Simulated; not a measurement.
## BiN (hypothetical): electronic free energy of the static lattice less the lowest against volume, fitted and tested on a withheld row

System: BiN (hypothetical), 1 Bi and 1 N in the cell, space group Fm-3m. From the study “Grüneisen parameters and expansion of BiN (hypothetical, Fm-3m)”.

Method: DFT PBE, scalar-relativistic, plane waves, PAW. Settings shared by all rows: cutoff 420 eV, 12×12×12 k-mesh, Gaussian occupations, smearing width 0.02 eV. Imaginary modes appear at V/V0 = 0.97, 0.985, 1, 1.015, 1.03 and 1.05, so too few stable volumes remain for a free-energy fit. The gap is near zero in part of this series and the runs use smearing, so partly filled states at the band edge can make or hide a soft mode on these k-meshes; denser meshes were not tried.

Each row is one run; the cell is scaled evenly and the fractional positions agree within 0.0002.

The table, with one value held back (times on 4 threads of Arm Neoverse V2, shared host):

| volume (Å³/atom) | electronic free energy of the static lattice less the lowest (meV/atom) | time |
| --- | --- | --- |
| 16.516 | 4.84 | 0.53 s |
| 16.772 | ? | 0.65 s |
| 17.283 | 0.00 | 0.5 s |
| 17.538 | 4.14 | 0.56 s |
| 17.879 | 13.55 | 0.58 s |

**Question.** What electronic free energy of the static lattice less the lowest should the row at volume = 16.772 Å³/atom hold? Fit a suitable law to the other rows.

**Law.** Energy against volume follows the Birch–Murnaghan form, which is a polynomial in the Eulerian strain: second order (which fixes B′ at 4), a parabola in t = (V/17.283)^(−2/3) − 1. In symbols, E = c0 + c1 t + c2 t², with electronic free energy of the static lattice less the lowest in meV/atom.

**Fit.** Least squares on 4 rows gives c0 = 0.006761, c1 = -284.664 and c2 = 14384.

| volume (Å³/atom) | t | computed | fit | computed − fit |
| --- | --- | --- | --- | --- |
| 16.516 | 0.030725 | 4.84 | 4.839 | 0.001 |
| 17.283 | 0 | 0.00 | 0.007 | -0.007 |
| 17.538 | -0.0097169 | 4.14 | 4.131 | 0.009 |
| 17.879 | -0.022349 | 13.55 | 13.553 | -0.003 |

The slope vanishes at t = 0.009895, so the minimum lies at V = 17.283 × (1 + t)^(−3/2) = 17.03 Å³/atom. There B = V d²E/dV² = (4/9)(1 + t)² (d²E/dt²) / V = 123 GPa.

**Prediction.** At volume = 16.772 Å³/atom, t = 0.02021, so the law predicts 0.129 meV/atom. The computed value is 0.09 meV/atom, 0.039 below the prediction. The row lies between fitted rows, so this is an interpolation.

[Hosts, paths, dates, database ids (printed as entryN), source tags and the programs' standing remarks are cut or masked in the printed files.]

[A step with changed settings may run another functional than the one named; its input shows which.]
